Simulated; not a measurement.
# A ladder of settings on twisted silicene bilayer, 87.80° (52 atoms)

Aim: see how far forces and energy of twisted silicene bilayer, 87.80° (52 atoms) move when the settings change, and what each change costs. A setting counts as converged where the r.m.s. difference of forces stays under 1 % of the r.m.s. force.

Main program and level: unnamed code; Kohn-Sham DFT, PBE+D4, PAW (set soft_2), plane waves.

### Step 1. The starting structure

The cell holds 52 atoms: 52 Si. Its edges and angles: a = 13.917 Å, b = 13.917 Å, c = 16.170 Å, α = 90.0°, β = 90.0°, γ = 120.0°. It derives from Si (silicene). Silicene (a = 3.86 Å) under silicene (a = 3.86 Å), bilayer, commensurate cell of 13 unit cells a layer, twist 87.80 deg; facing planes 3.29 Å apart; 12 Å of vacuum; layers as built, displaced by a Gaussian of 0.01 Å. Regions: layer 1, 26 atoms (26 Si); layer 2, 26 atoms (26 Si). Vacuum lies along c.

### Step 2. Plane-wave single point

This run is the reference for what follows, at a cutoff of 420 eV.

input.yaml

```yaml
crystal:
  lattice:
    - [13.9174, 0.0, 0.0]
    - [-6.9587, 12.05282, 0.0]
    - [0.0, 0.0, 16.17]
  atoms:
    - { symbol: Si, position: [0.12894, 0.17973, 0.39789] }
    - { symbol: Si, position: [0.18031, 0.0511, 0.37144] }
    - { symbol: Si, position: [0.20613, 0.48893, 0.3994] }
    - { symbol: Si, position: [0.25679, 0.35987, 0.37024] }
    - { symbol: Si, position: [0.28144, 0.79494, 0.39853] }
    - { symbol: Si, position: [0.33391, 0.66676, 0.37143] }
    - { symbol: Si, position: [0.36016, 0.10385, 0.39871] }
    - { symbol: Si, position: [0.41008, 0.97401, 0.37104] }
    - { symbol: Si, position: [0.43611, 0.411, 0.39818] }
    - { symbol: Si, position: [0.48733, 0.28145, 0.37121] }
    - { symbol: Si, position: [0.51199, 0.71784, 0.39861] }
    - { symbol: Si, position: [0.56533, 0.59084, 0.37099] }
    - { symbol: Si, position: [0.59064, 0.02701, 0.39878] }
    - { symbol: Si, position: [0.64124, 0.89707, 0.37217] }
    - { symbol: Si, position: [0.66637, 0.33331, 0.39813] }
    - { symbol: Si, position: [0.71869, 0.2058, 0.37151] }
    - { symbol: Si, position: [0.74492, 0.64165, 0.39839] }
    - { symbol: Si, position: [0.79515, 0.51159, 0.37186] }
    - { symbol: Si, position: [0.82153, 0.94813, 0.39801] }
    - { symbol: Si, position: [0.8709, 0.82115, 0.37176] }
    - { symbol: Si, position: [0.89622, 0.25443, 0.39707] }
    - { symbol: Si, position: [0.94844, 0.12672, 0.3701] }
    - { symbol: Si, position: [0.97505, 0.56449, 0.39845] }
    - { symbol: Si, position: [0.02589, 0.43519, 0.3699] }
    - { symbol: Si, position: [0.05131, 0.87036, 0.39828] }
    - { symbol: Si, position: [0.103, 0.74425, 0.37069] }
    - { symbol: Si, position: [0.25574, 0.89744, 0.62885] }
    - { symbol: Si, position: [0.20446, 0.71796, 0.60098] }
    - { symbol: Si, position: [0.33121, 0.66641, 0.62893] }
    - { symbol: Si, position: [0.28244, 0.4863, 0.60211] }
    - { symbol: Si, position: [0.56353, 0.97414, 0.62786] }
    - { symbol: Si, position: [0.51151, 0.7937, 0.60021] }
    - { symbol: Si, position: [0.17945, 0.129, 0.62866] }
    - { symbol: Si, position: [0.12747, 0.94756, 0.60162] }
    - { symbol: Si, position: [0.40885, 0.43524, 0.62877] }
    - { symbol: Si, position: [0.35931, 0.25624, 0.60188] }
    - { symbol: Si, position: [0.6406, 0.74489, 0.62921] }
    - { symbol: Si, position: [0.58944, 0.56449, 0.60173] }
    - { symbol: Si, position: [0.87229, 0.05092, 0.62879] }
    - { symbol: Si, position: [0.82057, 0.87221, 0.60224] }
    - { symbol: Si, position: [0.48662, 0.20553, 0.62951] }
    - { symbol: Si, position: [0.43549, 0.0256, 0.6012] }
    - { symbol: Si, position: [0.71759, 0.5136, 0.62794] }
    - { symbol: Si, position: [0.66584, 0.33323, 0.60223] }
    - { symbol: Si, position: [0.95026, 0.82097, 0.62914] }
    - { symbol: Si, position: [0.89776, 0.63999, 0.60243] }
    - { symbol: Si, position: [0.79499, 0.28178, 0.6289] }
    - { symbol: Si, position: [0.74289, 0.10175, 0.60108] }
    - { symbol: Si, position: [0.02575, 0.58971, 0.62932] }
    - { symbol: Si, position: [0.97365, 0.41026, 0.60087] }
    - { symbol: Si, position: [0.10316, 0.35826, 0.62893] }
    - { symbol: Si, position: [0.05032, 0.17862, 0.60216] }
kpoints:
  mp_grid: { grid: [3, 3, 1] }
hamiltonian:
  xc: pbe
  dispersion: d4
scf:
  occupations: { method: gaussian, width: 0.05 }
output:
  forces: true
  populations: intrinsic
  dos:
    method: { smearing: { sigma: 0.08 } }
    de: 0.1
    projected:
      site_lists:
        Si: [Si]
        layer_1: [0, 1, 2, 3, 4, 5, 6, 7, 8, 9, 10, 11, 12, 13, 14, 15, 16, 17, 18, 19, 20, 21, 22, 23, 24, 25]
        layer_2: [26, 27, 28, 29, 30, 31, 32, 33, 34, 35, 36, 37, 38, 39, 40, 41, 42, 43, 44, 45, 46, 47, 48, 49, 50, 51]
  eigenvalues: true
  write_density: true
  write_potential: true
  volumetric_format: npy
  elf: true
```

Command:

```
$ dft run input.yaml --threads 4 --pin off --max-ram 8192MiB --backend cpu --events-out ev --progress --plain --runs-dir out
```

Numbers of over 12 decimals in the logs are rounded to 6 here.

Output:

```text
Engine: dft, x86_64-unknown-linux-gnu
Pseudopotentials: kind: paw
Pseudopotential: Si, paw, valence charge 4, recommended cutoff 420 eV (normal), Si.paw
[... 5 lines on functional and potentials left out ...]
Crystal: 52 atoms, lattice volume = 2712.419 Å³
Basis set: ecut = 420 eV, 53041 PW (Γ), exchange–correlation on 192×192×240 points (8 copies of the dense FFT grid, shifted against one another)
Bands: 156, of which v1, the nominal top of the filled ones, is band 104 counted from 1 (103 counted from 0)
Symmetry: 1 space group operations
Space group: P1 (ITA 1), of the structure as read, at distance tolerance 1.4e-4 Å
k-points: 5 of 9 (time reversal used)
[... 3 lines on functional and potentials left out ...]
Initial density: superposition of atomic densities (neutral atoms: chi_scale 0, normalization atom), corrected by the library's trained network
Initial wavefunctions: pseudopotential atomic-orbital guess
Functional: x = pbe(κ = 0.804, μ = 0.219515), c = pbe(β = 0.066725)
SCF iter   1: F=—  HF=-33044.980204 eV  |F-HF|=—  |Δ(HF+E_count)|=         —  Δρ=1.81e-3  dr2=2.20e-1  ethr=1.77e-3  ⟨swp⟩=7.0  Hψ=4088  notcnv=0  defer=112
preconditioner: auto → LDOS  [metal: Δε(μ)=0.003 eV  Ē_g=7.059 eV  σ=0.050 eV  W_gap=0.03  n_scr=236 (ndim 8)  ℏωp=10.3 eV  f_vac=0.473  D(μ)=20.11/eV (n_scr^D=70)  β→1.0]
SCF iter   2: F=—  HF=-33045.008665 eV  |F-HF|=—  |Δ(HF+E_count)|=   2.85e-2  Δρ=1.04e-3  dr2=1.20e-1  ethr=1.06e-4  ⟨swp⟩=3.0  Hψ=1483  notcnv=0  defer=226
SCF iter   3: F=—  HF=-33044.989225 eV  |F-HF|=—  |Δ(HF+E_count)|=   1.94e-2  Δρ=3.58e-4  dr2=1.35e-2  ethr=5.76e-5  ⟨swp⟩=2.0  Hψ=943  notcnv=0  defer=226
SCF iter   4: F=—  HF=-33044.988027 eV  |F-HF|=—  |Δ(HF+E_count)|=   1.20e-3  Δρ=1.48e-4  dr2=2.12e-3  ethr=6.49e-6  ⟨swp⟩=2.0  Hψ=922  notcnv=0  defer=226
SCF iter   5: F=—  HF=-33044.987880 eV  |F-HF|=—  |Δ(HF+E_count)|=   1.47e-4  Δρ=8.01e-5  dr2=6.88e-4  ethr=1.02e-6  ⟨swp⟩=2.0  Hψ=961  notcnv=0  defer=226
SCF iter   6: F=—  HF=-33044.987848 eV  |F-HF|=—  |Δ(HF+E_count)|=   3.20e-5  Δρ=3.55e-5  dr2=1.60e-4  ethr=3.31e-7  ⟨swp⟩=2.2  Hψ=1050  notcnv=0  defer=226
SCF iter   7: F=—  HF=-33044.987826 eV  |F-HF|=—  |Δ(HF+E_count)|=   2.18e-5  Δρ=1.97e-5  dr2=6.29e-5  ethr=7.68e-8  ⟨swp⟩=2.8  Hψ=906  notcnv=0  defer=226
SCF iter   8: F=—  HF=-33044.987939 eV  |F-HF|=—  |Δ(HF+E_count)|=   1.13e-4  Δρ=1.22e-5  dr2=1.53e-5  ethr=3.03e-8  ⟨swp⟩=1.2  Hψ=828  notcnv=0  defer=226
SCF iter   9: F=—  HF=-33044.987939 eV  |F-HF|=—  |Δ(HF+E_count)|=   4.64e-7  Δρ=6.84e-6  dr2=5.23e-6  ethr=7.37e-9  ⟨swp⟩=2.0  Hψ=831  notcnv=0  defer=226
SCF iter  10: F=—  HF=-33044.987938 eV  |F-HF|=—  |Δ(HF+E_count)|=   4.54e-7  Δρ=3.17e-6  dr2=9.49e-7  ethr=2.51e-9  ⟨swp⟩=2.2  Hψ=812  notcnv=0  defer=226
SCF iter  11: F=—  HF=-33044.987938 eV  |F-HF|=—  |Δ(HF+E_count)|=   1.11e-9  Δρ=1.28e-6  dr2=1.10e-7  ethr=4.56e-10  ⟨swp⟩=2.0  Hψ=922  notcnv=0  defer=226
SCF iter  12: F=-33044.987938 eV  HF=-33044.987938 eV  |F-HF|=1.44e-8  |Δ(HF+E_count)|=   4.46e-8  Δρ=5.31e-7  dr2=2.74e-8  ethr=4.81e-11  ⟨swp⟩=22.2  Hψ=8236  notcnv=0
SCF 1 converged in 12 iterations: F = -33044.987938 eV  dr2 = 2.74e-8
  greatest PAW one-centre occupation: 0.651 electrons in one spin orbital (limit 2), on the Si atom at site 48 (counted from 0), in its partial waves of l = 0
WARN: The output density's exchange-correlation potential varies sharply where the density is thin. Do not read a vacuum level from v_tot or v_xc, or from such a field of the output density. On a cell that repeats whose density bears no net charge and no dipole along the vacuum's axis use v_es (v_loc + v_h of the components); [...]
SCF converged after 12 iterations
Free energy (F): -33044.987938 eV
Harris-Foulkes:  -33044.987938 eV  (|F-HF|=1.44e-8)
Internal energy: -33044.962729 eV  (E = F + TS)
E sigma→0 (E₀):  -33044.975334 eV
Entropy (-TS):   -0.025209 eV (-0.485 meV/atom)
Fermi energy:    -0.448547 eV
--- Per-component energies (eV) ---
  E_band       = -1120.033600
  E_kinetic    = 2030.035955
  E_local      = -23093.571651  (includes V_loc(G=0)·N_el)
  E_nonlocal   = 1360.131239
  E_hartree    = 10539.101633
  E_xc         = -2827.734588
  E_vxc        = -2371.734106  (∫ρ·V_xc dr)
  E_paw        = -26659.125319  (= ΣΔE_a)
  E_vpaw       = -123.093367  (= ΣTr[D̂ρ^β])
  E_aug_tail   = 0.000329  (compensation charges beyond the density's cutoff)
  E_ewald      = 5621.728399
  E_disp       = -15.528726  (pairwise vdW)
  E_smearing   = -0.025209  (= −TS)
  E_closure    = 0.000000  (closes the sum)
  Σ components = -33044.987938   (vs F -33044.987938, Δ=0.00e0)
--- Forces (eV/Å), atoms counted from 1 ---
  atom   1  Si    -0.05780960     0.16935555     0.40309640
  atom   2  Si     0.09907410    -0.03696862    -0.02854772
  atom   3  Si    -0.01732020    -0.27546454     0.38606334
  atom   4  Si    -0.04115519    -0.10224729    -0.02032392
  atom   5  Si     0.21811812    -0.05614600     0.42642064
  atom   6  Si    -0.23828674     0.15628795    -0.21598976
  atom   7  Si    -0.09143223    -0.29917932     0.30103829
  atom   8  Si    -0.02397756     0.04763171     0.00910417
  atom   9  Si     0.18256549    -0.24914696     0.26429710
  atom  10  Si    -0.27392881     0.39168673    -0.14587716
  atom  11  Si     0.20160814     0.03734823     0.44907874
  atom  12  Si    -0.06449292     0.03956543     0.01400696
  atom  13  Si     0.14628605    -0.09232269     0.26818564
  atom  14  Si     0.04216215     0.21261350    -0.03357667
[...]
atom  51  Si    -0.30643359    -0.04367848     0.01050678
  atom  52  Si     0.11580132     0.31314166    -0.48224317
  max |Σ_I F_I| component: 2.13e-5 eV/Å
--- Band table (eV; the first three rows and the last of 5) ---
  k-point 0: bands = ["-11.7205", "-11.3743", "-10.8659", "-10.8479", [... 140 levels ...], "2.2439", "2.2548", "2.2698", "2.2814", "2.3422", "2.4459", "2.4618", "2.5179", "2.5410", "2.6033", "2.6116", "2.6304"]
[...]
--- intrinsic populations: 52 sites ---
  site symbol       q [e]
     0     Si      4.0054
     1     Si      3.9900
     2     Si      4.0156
[...]
51     Si      4.0082
  spilling = 0.000000 (of n_electrons = 208.000000)
```

Run time: 69 s. Hardware: 4 threads of Intel Xeon 6975P-C (Granite Rapids), shared host; peak memory 6 GiB.

The program notes that it cut back its work space to fit the memory limit and the exchange-correlation potential is rough where the density is thin.

Read from the output:

| Property | Result |
| --- | --- |
| free energy | -33044.9879 eV |
| free energy per atom | -635.4805 eV/atom |
| SCF cycles | 12 |
| r.m.s. force component | 0.2338 eV/Å |
| longest force | 0.7572 eV/Å |
| Fermi energy | -0.4485 eV |
| levels partly filled by over 2 per cent | 6 |
| potential in mid-vacuum, over the Fermi level | 4.736 eV |
| potential 4.5 Å over the upper face | 4.736 eV |
| potential 4.5 Å under the lower face | 4.737 eV |

The r.m.s. force component of 0.23 eV/Å sets the scale for the differences below.

### Step 3. Functional RPBE+D4

This functional strengthens the gradient correction of exchange, which tends to weaken binding against PBE. Besides, the parameters of the dispersion term change with the functional.

This step: Kohn-Sham DFT, RPBE+D4, PAW (set soft_2), plane waves.

input.yaml, the sections that differ from step 2:

```yaml
hamiltonian:
  xc: rpbe
  dispersion: d4
output:
  forces: true
  populations: true
  dos:
    method: { smearing: { sigma: 0.1 } }
    de: 0.1
    projected:
      site_lists:
        Si: [Si]
        layer_1: [0, 1, 2, 3, 4, 5, 6, 7, 8, 9, 10, 11, 12, 13, 14, 15, 16, 17, 18, 19, 20, 21, 22, 23, 24, 25]
        layer_2: [26, 27, 28, 29, 30, 31, 32, 33, 34, 35, 36, 37, 38, 39, 40, 41, 42, 43, 44, 45, 46, 47, 48, 49, 50, 51]
  eigenvalues: true
# crystal, kpoints, scf: as in step 2
```

Output:

```text
[...]
Crystal: 52 atoms, lattice volume = 2712.419 Å³
Basis set: ecut = 420 eV, 53041 PW (Γ), exchange–correlation on 192×192×240 points (8 copies of the dense FFT grid, shifted against one another)
Bands: 156, of which v1, the nominal top of the filled ones, is band 104 counted from 1 (103 counted from 0)
Symmetry: 1 space group operations
[...]
k-points: 5 of 9 (time reversal used)
[...]
SCF iter   1: F=—  HF=-33223.504636 eV  |F-HF|=—  |Δ(HF+E_count)|=         —  Δρ=2.01e-3  dr2=1.94e-1  ethr=1.77e-3  ⟨swp⟩=7.0  Hψ=4139  notcnv=0  defer=114
[...]
SCF iter  11: F=—  HF=-33223.494270 eV  |F-HF|=—  |Δ(HF+E_count)|=  2.91e-11  Δρ=1.43e-6  dr2=1.63e-7  ethr=5.87e-10  ⟨swp⟩=2.0  Hψ=859  notcnv=0  defer=226
SCF iter  12: F=-33223.494270 eV  HF=-33223.494270 eV  |F-HF|=1.40e-8  |Δ(HF+E_count)|=   1.99e-8  Δρ=6.07e-7  dr2=3.35e-8  ethr=4.81e-11  ⟨swp⟩=17.4  Hψ=5970  notcnv=0
SCF 1 converged in 12 iterations: F = -33223.494270 eV  dr2 = 3.35e-8
[...]
SCF converged after 12 iterations
Free energy (F): -33223.494270 eV
[...]
Internal energy: -33223.468425 eV  (E = F + TS)
E sigma→0 (E₀):  -33223.481348 eV
Entropy (-TS):   -0.025845 eV (-0.497 meV/atom)
Fermi energy:    -0.372948 eV
[...]
Σ components = -33223.494270   (vs F -33223.494270, Δ=0.00e0)
--- Forces (eV/Å), atoms counted from 1 ---
  atom   1  Si    -0.05478159     0.16946538     0.53965554
  atom   2  Si     0.09945261    -0.04089809     0.02003925
  atom   3  Si    -0.01850584    -0.27700838     0.52468917
  atom   4  Si    -0.04143813    -0.09938373     0.02234873
[...]
atom  52  Si     0.11397150     0.31311510    -0.61845807
  max |Σ_I F_I| component: 2.04e-5 eV/Å
--- Band table (eV; the first three rows and the last of 5) ---
[...]
--- Löwdin populations: 52 sites ---
  site symbol       q [e]
     0     Si      3.9558
     1     Si      3.9405
     2     Si      3.9656
[...]
51     Si      3.9579
  spilling = 0.012473 (of n_electrons = 208.000000)
```

Run time: 63 s. Hardware: 4 threads; peak memory 6 GiB.

Forces differ from the reference by 61 meV/Å r.m.s., 26 % of their size.

### Step 4. JTH PAW set (390 eV)

The potentials are swapped, which tests an error that a higher cutoff doesn't remove. Both sets freeze the same number of core electrons. Besides, the cutoff goes from 420 to 390 eV.

This step: Kohn-Sham DFT, PBE+D4, PAW (jth set), plane waves.

input.yaml: that of step 3 with these lines changed.

```diff
@@ -10,4 +10,5 @@
 hamiltonian:
-  xc: rpbe
+  xc: pbe
   dispersion: d4
+  pseudopotentials: { kind: paw, source: jth }
 scf:
```

Output:

```text
Warning: <dir> the checks of this Si dataset prove no rule for summing its radial tables, as where they were carried onto another mesh than they were made on, and Gregory's rule is taken, under which a leading mesh point left out moves its sums only by what lay on the interval it spanned. [...]
[...]
Crystal: 52 atoms, lattice volume = 2712.419 Å³
Basis set: ecut = 390 eV, 47369 PW (Γ), exchange–correlation on 240×240×256 points (8 copies of the dense FFT grid, shifted against one another)
Bands: 156, of which v1, the nominal top of the filled ones, is band 104 counted from 1 (103 counted from 0)
Symmetry: 1 space group operations
[...]
k-points: 5 of 9 (time reversal used)
[...]
SCF iter   1: F=—  HF=-33047.566275 eV  |F-HF|=—  |Δ(HF+E_count)|=         —  Δρ=2.83e-2  dr2=2.28e1  ethr=3.10e-3  ⟨swp⟩=9.8  Hψ=6047  notcnv=0  defer=78
[...]
SCF iter  12: F=—  HF=-33041.036657 eV  |F-HF|=—  |Δ(HF+E_count)|=   2.74e-7  Δρ=2.28e-6  dr2=4.89e-7  ethr=7.63e-10  ⟨swp⟩=3.6  Hψ=1451  notcnv=0  defer=228
SCF iter  13: F=-33041.036657 eV  HF=-33041.036657 eV  |F-HF|=6.20e-8  |Δ(HF+E_count)|=   4.27e-8  Δρ=1.06e-6  dr2=9.28e-8  ethr=4.81e-11  ⟨swp⟩=23.0  Hψ=9014  notcnv=0
SCF 1 converged in 13 iterations: F = -33041.036657 eV  dr2 = 9.28e-8
[...]
SCF converged after 13 iterations
Free energy (F): -33041.036657 eV
[...]
Internal energy: -33041.011194 eV  (E = F + TS)
E sigma→0 (E₀):  -33041.023925 eV
Entropy (-TS):   -0.025463 eV (-0.490 meV/atom)
Fermi energy:    -0.441619 eV
[...]
Σ components = -33041.036657   (vs F -33041.036657, Δ=0.00e0)
--- Forces (eV/Å), atoms counted from 1 ---
  atom   1  Si    -0.05752275     0.16877682     0.38904138
  atom   2  Si     0.09868376    -0.03573615    -0.01736580
  atom   3  Si    -0.01677603    -0.27410760     0.37098236
  atom   4  Si    -0.04002137    -0.10255806    -0.00769950
[...]
atom  52  Si     0.11532228     0.31226776    -0.46776091
  max |Σ_I F_I| component: 4.41e-5 eV/Å
--- Band table (eV; the first three rows and the last of 5) ---
[...]
--- Löwdin populations: 52 sites ---
  site symbol       q [e]
     0     Si      3.9600
     1     Si      3.9421
     2     Si      3.9699
[...]
51     Si      3.9623
  spilling = 0.011720 (of n_electrons = 208.000000)
```

The job ended after 63 s (4 threads; peak memory 5.5 GiB; 4 min of CPU time).

Notices of the run: radial quadrature taken.

Keys that differ from the reference: hamiltonian.pseudopotentials.kind = "paw" and hamiltonian.pseudopotentials.source = "jth".

Forces differ from the reference by 7.7 meV/Å r.m.s., 3.3 % of their size.

### Step 5. Functional LDA (no dispersion)

LDA has no gradient correction and tends to overbind. Besides, the dispersion term is dropped.

This step: Kohn-Sham DFT, LDA, PAW (set soft_2), plane waves.

input.yaml: that of step 4 with these lines changed.

```diff
@@ -10,5 +10,3 @@
 hamiltonian:
-  xc: pbe
-  dispersion: d4
-  pseudopotentials: { kind: paw, source: jth }
+  xc: lda
 scf:
@@ -19,3 +17,3 @@
   dos:
-    method: { smearing: { sigma: 0.1 } }
+    method: { smearing: { sigma: 0.15 } }
     de: 0.1
```

Output:

```text
[...]
Crystal: 52 atoms, lattice volume = 2712.419 Å³
Basis set: ecut = 420 eV, 53041 PW (Γ)
Bands: 156, of which v1, the nominal top of the filled ones, is band 104 counted from 1 (103 counted from 0)
Symmetry: 1 space group operations
[...]
k-points: 5 of 9 (time reversal used)
[...]
SCF iter   1: F=—  HF=-31613.222251 eV  |F-HF|=—  |Δ(HF+E_count)|=         —  Δρ=2.97e-3  dr2=4.10e-1  ethr=1.77e-3  ⟨swp⟩=7.2  Hψ=4192  notcnv=0  defer=112
[...]
SCF iter  11: F=—  HF=-31613.188993 eV  |F-HF|=—  |Δ(HF+E_count)|=   1.38e-7  Δρ=1.43e-6  dr2=1.54e-7  ethr=6.60e-10  ⟨swp⟩=2.0  Hψ=934  notcnv=0  defer=222
SCF iter  12: F=-31613.188993 eV  HF=-31613.188993 eV  |F-HF|=1.54e-8  |Δ(HF+E_count)|=   1.61e-8  Δρ=5.20e-7  dr2=2.54e-8  ethr=4.81e-11  ⟨swp⟩=17.6  Hψ=5826  notcnv=0
SCF 1 converged in 12 iterations: F = -31613.188993 eV  dr2 = 2.54e-8
[...]
SCF converged after 12 iterations
Free energy (F): -31613.188993 eV
[...]
Internal energy: -31613.164410 eV  (E = F + TS)
E sigma→0 (E₀):  -31613.176702 eV
Entropy (-TS):   -0.024582 eV (-0.473 meV/atom)
Fermi energy:    -0.626284 eV
[...]
Σ components = -31613.188993   (vs F -31613.188993, Δ=0.00e0)
--- Forces (eV/Å), atoms counted from 1 ---
  atom   1  Si    -0.05925386     0.16530700     0.28397282
  atom   2  Si     0.09911547    -0.03541199     0.00525093
  atom   3  Si    -0.00801671    -0.26779734     0.26148204
  atom   4  Si    -0.03943369    -0.09705257     0.01382743
[...]
atom  52  Si     0.11636946     0.30661323    -0.36037917
  max |Σ_I F_I| component: 2.63e-5 eV/Å
--- Band table (eV; the first three rows and the last of 5) ---
[...]
--- Löwdin populations: 52 sites ---
  site symbol       q [e]
     0     Si      3.9600
     1     Si      3.9390
     2     Si      3.9694
[...]
51     Si      3.9618
  spilling = 0.012143 (of n_electrons = 208.000000)
```

Run time: 66 s. Hardware: 4 threads; peak memory 5.7 GiB.

Keys that differ from the reference: hamiltonian.dispersion removed and hamiltonian.xc = "lda".

Forces differ from the reference by 51 meV/Å r.m.s., 22 % of their size.

(Continued in part 2 of 2.)

[Logs are printed without paths, hosts, clocks, repeated set-up lines and the standing remarks that a program may print on its own settings, such as how far it seeks lower states.]

[Hosts, paths, dates, database ids (printed as entryN), source tags and the programs' standing remarks are cut or masked in the printed files.]
